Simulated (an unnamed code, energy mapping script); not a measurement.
# MnN in the zinc-blende structure: energy mapping under PBEsol+U (4.8 eV, AMF), part 2 of 3

Wanted: the magnetic order of MnN in the zinc-blende structure, its couplings and an estimate of its ordering temperature, by PBEsol+U (4.8 eV, AMF).

PBEsol with U = 4.8 eV on Mn d, around mean field, ortho-atomic projectors, k-point spacing 0.55 1/Å, double counting around the mean field, starting moments of 0.5 μB; plane waves, U on orthogonalised atomic orbitals unless named otherwise, collinear spin, no spin–orbit coupling.

So far. Step 4 (Run 2 (compensated +−; cell A, 4 atoms)): The run ends antiferromagnetic, 115.96 meV a magnetic atom above the parallel order of its cell (energies taken at zero occupation width, not the printed F). Step 5 (Order 3: parallel, cell B of 4 atoms): The run ends ferromagnetic. For each magnetic atom its energy differs from the parallel run of the first cell by 6.14 meV, an error that one common reference would have brought in.

**6. Compensated +− start in cell B (4 atoms)**

This order reverses 6 of the 12 neighbours at 3.32 Å, 6 of the 6 neighbours at 4.70 Å and 12 of the 24 neighbours at 5.75 Å, counted for an average magnetic atom.

input.yaml

```yaml
crystal:
  lattice:
    - [0.0, -2.349605873, -2.349605873]
    - [-2.349605873, 0.0, -2.349605873]
    - [2.349605873, 2.349605873, -4.699211746]
  atoms:
    - { symbol: Mn, position: [0.5, 0.5, 0.5], spin: 0.5 }
    - { symbol: Mn, position: [0.0, 0.0, 0.0], spin: -0.5 }
    - { symbol: "N", position: [0.125, 0.125, 0.625] }
    - { symbol: "N", position: [0.625, 0.625, 0.125] }
magnetization:
  spin_polarized: true
kpoints:
  mp_grid: { grid: [5, 5, 5] }
hamiltonian:
  xc: pbesol
  hubbard:
    sites:
      - { species: Mn, l: d, u_eff: 4.8 }
      - { site: 0, l: d, u_eff: 4.8, starting_ns: [{ spin: up, occupation_matrix: mn1_major }, { spin: down, occupation_matrix: mn1_minor }] }
      - { site: 1, l: d, u_eff: 4.8, starting_ns: [{ spin: up, occupation_matrix: mn1_minor }, { spin: down, occupation_matrix: mn1_major }] }
    double_counting: amf
    projectors: ortho-atomic
    occupation_matrices:
      mn1_major:
        matrix:
          - [0.78, 0.019, 0.211, 0.112, 0.235]
          - [0.019, 0.516, 0.213, 0.033, -0.213]
          - [0.211, 0.213, 0.458, -0.15, -0.022]
          - [0.112, 0.033, -0.15, 0.91, -0.107]
          - [0.235, -0.213, -0.022, -0.107, 0.458]
      mn1_minor:
        matrix:
          - [0.498, -0.019, -0.213, -0.239, -0.243]
          - [-0.019, 0.445, -0.219, -0.033, 0.219]
          - [-0.213, -0.219, 0.563, 0.158, -0.031]
          - [-0.239, -0.033, 0.158, 0.222, 0.105]
          - [-0.243, 0.219, -0.031, 0.105, 0.563]
scf:
  occupations: { method: fermi_dirac, width: 0.05 }
output:
  eigenvalues: true
```

Started as:

```
> dft run input.yaml --threads 4 --pin off --max-ram 8192MiB --backend cpu --events-out ev --progress --plain --runs-dir out
```

Numbers of over 12 decimals in the logs are rounded to 6 here.

The log of the run:

```text
[...]
Crystal: 4 atoms, lattice volume = 51.885 Å³
Basis set: ecut = 420 eV, 1033 PW (Γ)
Bands: 25, of which v1, the nominal top of the filled ones, is band 20 counted from 1 (19 counted from 0)
Symmetry: 1 space group operations
k-points: 63 of 125 (time reversal used)
[...]
Starting moments: Σ|m| = 1 μB on 2 of 4 sites
[...]
k-point 1 ↑: bands = [... 16 lower, 7.1818, 7.2016, 8.8788, 11.1223, 11.3554, 11.8952, 12.3210, 12.4914, ... 1 higher]
  k-point 2 ↑: bands = [... 16 lower, 7.0576, 7.5399, 8.6351, 11.0822, 11.3583, 12.2637, 12.4562, 12.8423, ... 1 higher]
  k-point 62 ↓: bands = [... 16 lower, 7.0936, 7.9771, 8.2776, 8.5083, 9.2950, 11.1696, 11.6737, 12.0461, ... 1 higher]
Occupation matrices written to <dir>
[key lines of the parts left out:]
SCF converged after 54 iterations
Magnetization: 0.0000 μB (20.0000 up, 20.0000 down)
Free energy (F): -8496.976381 eV
Fermi energy:    9.663455 eV
```

Run time: 17 s. Hardware: 4 threads of Arm Neoverse V1, shared host; peak memory 0.43 GiB.

The run ends antiferromagnetic, 108.14 meV a magnetic atom above the parallel order of its cell (energies taken at zero occupation width, not the printed F).

**7. Parallel start in cell C (6 atoms)**

The parallel order again, as the reference for this cell.

input.yaml

```yaml
crystal:
  lattice:
    - [0.0, 2.349605873, 2.349605873]
    - [0.0, 2.349605873, -2.349605873]
    - [-7.048817619, -2.349605873, 0.0]
  atoms:
    - { symbol: Mn, position: [0.0, 0.0, 0.0], spin: 0.5 }
    - { symbol: Mn, position: [0.333333333, 0.333333333, 0.666666667], spin: 0.5 }
    - { symbol: Mn, position: [0.666666667, 0.666666667, 0.333333333], spin: 0.5 }
    - { symbol: "N", position: [0.416666667, 0.916666667, 0.833333333] }
    - { symbol: "N", position: [0.75, 0.25, 0.5] }
    - { symbol: "N", position: [0.083333333, 0.583333333, 0.166666667] }
magnetization:
  spin_polarized: true
kpoints:
  mp_grid: { grid: [4, 4, 4] }
hamiltonian:
  xc: pbesol
  hubbard:
    sites:
      - { species: Mn, l: d, u_eff: 4.8 }
      - { site: 0, l: d, u_eff: 4.8, starting_ns: [{ spin: up, occupation_matrix: mn1_major }, { spin: down, occupation_matrix: mn1_minor }] }
      - { site: 1, l: d, u_eff: 4.8, starting_ns: [{ spin: up, occupation_matrix: mn1_major }, { spin: down, occupation_matrix: mn1_minor }] }
      - { site: 2, l: d, u_eff: 4.8, starting_ns: [{ spin: up, occupation_matrix: mn1_major }, { spin: down, occupation_matrix: mn1_minor }] }
    double_counting: amf
    projectors: ortho-atomic
    occupation_matrices:
      mn1_major:
        matrix:
          - [0.78, 0.019, 0.211, 0.112, 0.235]
          - [0.019, 0.516, 0.213, 0.033, -0.213]
          - [0.211, 0.213, 0.458, -0.15, -0.022]
          - [0.112, 0.033, -0.15, 0.91, -0.107]
          - [0.235, -0.213, -0.022, -0.107, 0.458]
      mn1_minor:
        matrix:
          - [0.498, -0.019, -0.213, -0.239, -0.243]
          - [-0.019, 0.445, -0.219, -0.033, 0.219]
          - [-0.213, -0.219, 0.563, 0.158, -0.031]
          - [-0.239, -0.033, 0.158, 0.222, 0.105]
          - [-0.243, 0.219, -0.031, 0.105, 0.563]
scf:
  occupations: { method: fermi_dirac, width: 0.05 }
output:
  eigenvalues: true
```

The log of the run:

```text
[...]
Crystal: 6 atoms, lattice volume = 77.828 Å³
Basis set: ecut = 420 eV, 1531 PW (Γ)
Bands: 37, of which v1, the nominal top of the filled ones, is band 30 counted from 1 (29 counted from 0)
Symmetry: 3 space group operations
k-points: 36 of 64 (time reversal used)
[...]
Starting moments: Σ|m| = 1.5 μB on 3 of 6 sites
[...]
k-point 0 ↑: bands = [... 26 lower, 6.9789, 8.0438, 8.0438, 8.8017, 10.1375, 10.1375, 12.0560, 12.1705, ... 3 higher]
  k-point 1 ↑: bands = [... 26 lower, 7.1072, 7.9416, 8.2258, 8.6863, 9.4011, 10.9338, 11.5463, 12.0389, ... 3 higher]
  k-point 2 ↑: bands = [... 26 lower, 7.1632, 7.9307, 8.4541, 8.4541, 9.0526, 11.2856, 11.6131, 11.6131, ... 3 higher]
  k-point 35 ↓: bands = [... 26 lower, 7.9530, 7.9530, 8.0979, 8.1577, 11.0022, 11.2288, 11.2288, 11.7115, ... 3 higher]
Occupation matrices written to <dir>
[key lines of the parts left out:]
SCF converged after 56 iterations
Magnetization: 2.4656 μB (31.2328 up, 28.7672 down)
Free energy (F): -12745.783432 eV
Fermi energy:    9.702797 eV
```

Run time: 48 s. Hardware: 4 threads; peak memory 0.42 GiB; 3.1 min of CPU time.

The run ends ferromagnetic. For each magnetic atom its energy differs from the parallel run of the first cell by 7.36 meV, an error that one common reference would have brought in.

**8. Uncompensated ++− start in cell C (6 atoms)**

This order reverses 5.33 of the 12 neighbours at 3.32 Å, 1.33 of the 6 neighbours at 4.70 Å and 16 of the 24 neighbours at 5.75 Å, counted for an average magnetic atom.

input.yaml, as its differences from that of step 7:

```diff
@@ -8,3 +8,3 @@
     - { symbol: Mn, position: [0.333333333, 0.333333333, 0.666666667], spin: 0.5 }
-    - { symbol: Mn, position: [0.666666667, 0.666666667, 0.333333333], spin: 0.5 }
+    - { symbol: Mn, position: [0.666666667, 0.666666667, 0.333333333], spin: -0.5 }
     - { symbol: "N", position: [0.416666667, 0.916666667, 0.833333333] }
@@ -23,3 +23,3 @@
       - { site: 1, l: d, u_eff: 4.8, starting_ns: [{ spin: up, occupation_matrix: mn1_major }, { spin: down, occupation_matrix: mn1_minor }] }
-      - { site: 2, l: d, u_eff: 4.8, starting_ns: [{ spin: up, occupation_matrix: mn1_major }, { spin: down, occupation_matrix: mn1_minor }] }
+      - { site: 2, l: d, u_eff: 4.8, starting_ns: [{ spin: up, occupation_matrix: mn1_minor }, { spin: down, occupation_matrix: mn1_major }] }
     double_counting: amf
```

The log of the run:

```text
[...]
Crystal: 6 atoms, lattice volume = 77.828 Å³
Basis set: ecut = 420 eV, 1531 PW (Γ)
Bands: 37, of which v1, the nominal top of the filled ones, is band 30 counted from 1 (29 counted from 0)
Symmetry: 1 space group operations
k-points: 36 of 64 (time reversal used)
[...]
Starting moments: Σ|m| = 1.5 μB on 3 of 6 sites
[...]
k-point 0 ↑: bands = [... 26 lower, 8.3023, 8.4279, 8.8816, 9.4630, 9.9532, 11.7790, 12.0861, 12.0931, ... 3 higher]
  k-point 1 ↑: bands = [... 26 lower, 8.1329, 8.5521, 8.8108, 8.9181, 10.5476, 11.6283, 11.7336, 12.1279, ... 3 higher]
  k-point 2 ↑: bands = [... 26 lower, 8.0996, 8.2650, 8.7169, 8.8542, 11.0950, 11.2942, 11.5220, 12.1472, ... 3 higher]
  k-point 35 ↓: bands = [... 26 lower, 7.6448, 7.9268, 8.0786, 8.2605, 8.4666, 11.2963, 11.5955, 11.7675, ... 3 higher]
Occupation matrices written to <dir>
[key lines of the parts left out:]
SCF converged after 66 iterations
Magnetization: 0.7895 μB (30.3947 up, 29.6053 down)
Free energy (F): -12745.803058 eV
Fermi energy:    9.697113 eV
```

The job ended after 2.8 min (4 threads; peak memory 0.79 GiB).

The run ends ferrimagnetic, 6.71 meV a magnetic atom below the parallel order of its cell (energies taken at zero occupation width, not the printed F).

**9. Run 7 (parallel; cell D, 6 atoms)**

A new cell needs its own zero of energy.

This run holds the same structure in another cell (b 3.323 → 4.699 Å, c 7.430 → 5.755 Å, α 102.9 → 114.1°, β 102.9 → 106.8°).

input.yaml

```yaml
crystal:
  lattice:
    - [0.0, -2.349605873, -2.349605873]
    - [-4.699211746, 0.0, 0.0]
    - [2.349605873, 4.699211746, -2.349605873]
  atoms:
    - { symbol: Mn, position: [0.666666667, 0.666666667, 0.333333333], spin: 0.5 }
    - { symbol: Mn, position: [0.333333333, 0.333333333, 0.666666667], spin: 0.5 }
    - { symbol: Mn, position: [0.0, 0.0, 0.0], spin: 0.5 }
    - { symbol: "N", position: [0.166666667, 0.416666667, 0.333333333] }
    - { symbol: "N", position: [0.833333333, 0.083333333, 0.666666667] }
    - { symbol: "N", position: [0.5, 0.75, 0.0] }
magnetization:
  spin_polarized: true
kpoints:
  mp_grid: { grid: [4, 4, 4] }
hamiltonian:
  xc: pbesol
  hubbard:
    sites:
      - { species: Mn, l: d, u_eff: 4.8 }
      - { site: 0, l: d, u_eff: 4.8, starting_ns: [{ spin: up, occupation_matrix: mn1_major }, { spin: down, occupation_matrix: mn1_minor }] }
      - { site: 1, l: d, u_eff: 4.8, starting_ns: [{ spin: up, occupation_matrix: mn1_major }, { spin: down, occupation_matrix: mn1_minor }] }
      - { site: 2, l: d, u_eff: 4.8, starting_ns: [{ spin: up, occupation_matrix: mn1_major }, { spin: down, occupation_matrix: mn1_minor }] }
    double_counting: amf
    projectors: ortho-atomic
    occupation_matrices:
      mn1_major:
        matrix:
          - [0.78, 0.019, 0.211, 0.112, 0.235]
          - [0.019, 0.516, 0.213, 0.033, -0.213]
          - [0.211, 0.213, 0.458, -0.15, -0.022]
          - [0.112, 0.033, -0.15, 0.91, -0.107]
          - [0.235, -0.213, -0.022, -0.107, 0.458]
      mn1_minor:
        matrix:
          - [0.498, -0.019, -0.213, -0.239, -0.243]
          - [-0.019, 0.445, -0.219, -0.033, 0.219]
          - [-0.213, -0.219, 0.563, 0.158, -0.031]
          - [-0.239, -0.033, 0.158, 0.222, 0.105]
          - [-0.243, 0.219, -0.031, 0.105, 0.563]
scf:
  occupations: { method: fermi_dirac, width: 0.05 }
output:
  eigenvalues: true
```

The log of the run:

```text
[...]
Crystal: 6 atoms, lattice volume = 77.828 Å³
Basis set: ecut = 420 eV, 1543 PW (Γ)
Bands: 37, of which v1, the nominal top of the filled ones, is band 30 counted from 1 (29 counted from 0)
Symmetry: 3 space group operations
k-points: 36 of 64 (time reversal used)
[...]
Starting moments: Σ|m| = 1.5 μB on 3 of 6 sites
[...]
k-point 0 ↑: bands = [... 26 lower, 6.7978, 7.4581, 7.4581, 8.8293, 10.2733, 10.2733, 11.5252, 11.5252, ... 3 higher]
  k-point 1 ↑: bands = [... 26 lower, 6.8401, 6.9669, 7.7494, 8.5739, 9.5166, 11.1185, 11.3173, 11.9718, ... 3 higher]
  k-point 2 ↑: bands = [... 26 lower, 7.1270, 7.7730, 7.8366, 7.8366, 9.2030, 11.2036, 11.8071, 11.8071, ... 3 higher]
  k-point 35 ↓: bands = [... 26 lower, 7.4423, 8.2974, 8.2974, 10.0335, 11.3260, 11.3260, 11.4782, 11.7658, ... 3 higher]
Occupation matrices written to <dir>
[key lines of the parts left out:]
SCF converged after 53 iterations
Magnetization: 2.3230 μB (31.1615 up, 28.8385 down)
Free energy (F): -12745.786571 eV
Fermi energy:    9.683612 eV
```

Run time: 1.9 min. Hardware: 4 threads; peak memory 0.76 GiB.

The run ends ferromagnetic. For each magnetic atom its energy differs from the parallel run of the first cell by 6.43 meV, an error that one common reference would have brought in.

**10. Uncompensated ++− start in cell D (6 atoms)**

This order reverses 6.67 of the 12 neighbours at 3.32 Å, 2.67 of the 6 neighbours at 4.70 Å and 8 of the 24 neighbours at 5.75 Å, counted for an average magnetic atom.

input.yaml, as its differences from that of step 9:

```diff
@@ -8,3 +8,3 @@
     - { symbol: Mn, position: [0.333333333, 0.333333333, 0.666666667], spin: 0.5 }
-    - { symbol: Mn, position: [0.0, 0.0, 0.0], spin: 0.5 }
+    - { symbol: Mn, position: [0.0, 0.0, 0.0], spin: -0.5 }
     - { symbol: "N", position: [0.166666667, 0.416666667, 0.333333333] }
@@ -23,3 +23,3 @@
       - { site: 1, l: d, u_eff: 4.8, starting_ns: [{ spin: up, occupation_matrix: mn1_major }, { spin: down, occupation_matrix: mn1_minor }] }
-      - { site: 2, l: d, u_eff: 4.8, starting_ns: [{ spin: up, occupation_matrix: mn1_major }, { spin: down, occupation_matrix: mn1_minor }] }
+      - { site: 2, l: d, u_eff: 4.8, starting_ns: [{ spin: up, occupation_matrix: mn1_minor }, { spin: down, occupation_matrix: mn1_major }] }
     double_counting: amf
```

The log of the run:

```text
[...]
Crystal: 6 atoms, lattice volume = 77.828 Å³
Basis set: ecut = 420 eV, 1543 PW (Γ)
Bands: 37, of which v1, the nominal top of the filled ones, is band 30 counted from 1 (29 counted from 0)
Symmetry: 1 space group operations
k-points: 36 of 64 (time reversal used)
[...]
Starting moments: Σ|m| = 1.5 μB on 3 of 6 sites
[...]
k-point 0 ↑: bands = [... 26 lower, 7.3809, 7.9160, 8.7646, 8.8812, 9.0917, 11.8797, 11.9010, 11.9369, ... 3 higher]
  k-point 1 ↑: bands = [... 26 lower, 7.5203, 7.9760, 8.4183, 8.4591, 9.9730, 11.5746, 11.8555, 11.9987, ... 3 higher]
  k-point 2 ↑: bands = [... 26 lower, 7.8865, 7.9826, 8.1013, 8.1837, 11.1489, 11.2119, 11.4281, 12.0255, ... 3 higher]
  k-point 35 ↓: bands = [... 26 lower, 7.5188, 7.7238, 8.6659, 8.7081, 10.3018, 11.5315, 11.5870, 11.6255, ... 3 higher]
Occupation matrices written to <dir>
[key lines of the parts left out:]
SCF converged after 73 iterations
Magnetization: 0.9411 μB (30.4705 up, 29.5295 down)
Free energy (F): -12745.795364 eV
Fermi energy:    9.647984 eV
```

Elapsed: 3.2 min, on 4 threads; peak memory 0.78 GiB.

The run ends ferrimagnetic, 4.22 meV a magnetic atom below the parallel order of its cell (energies taken at zero occupation width, not the printed F).

(Continued in part 3 of 3.)

[Logs and program files are shortened in this print: banners, set-up blocks, solver, clock and traceback lines can be left out without a mark of their own.]

[Logs are printed without paths, hosts, clocks, repeated set-up lines and the standing remarks that a program may print on its own settings, such as how far it seeks lower states.]

[Hosts, paths, dates, database ids (printed as entryN), source tags and the programs' standing remarks are cut or masked in the printed files.]

[Where a cell is said to come from a database of computed structures, the database is the Materials Project.]
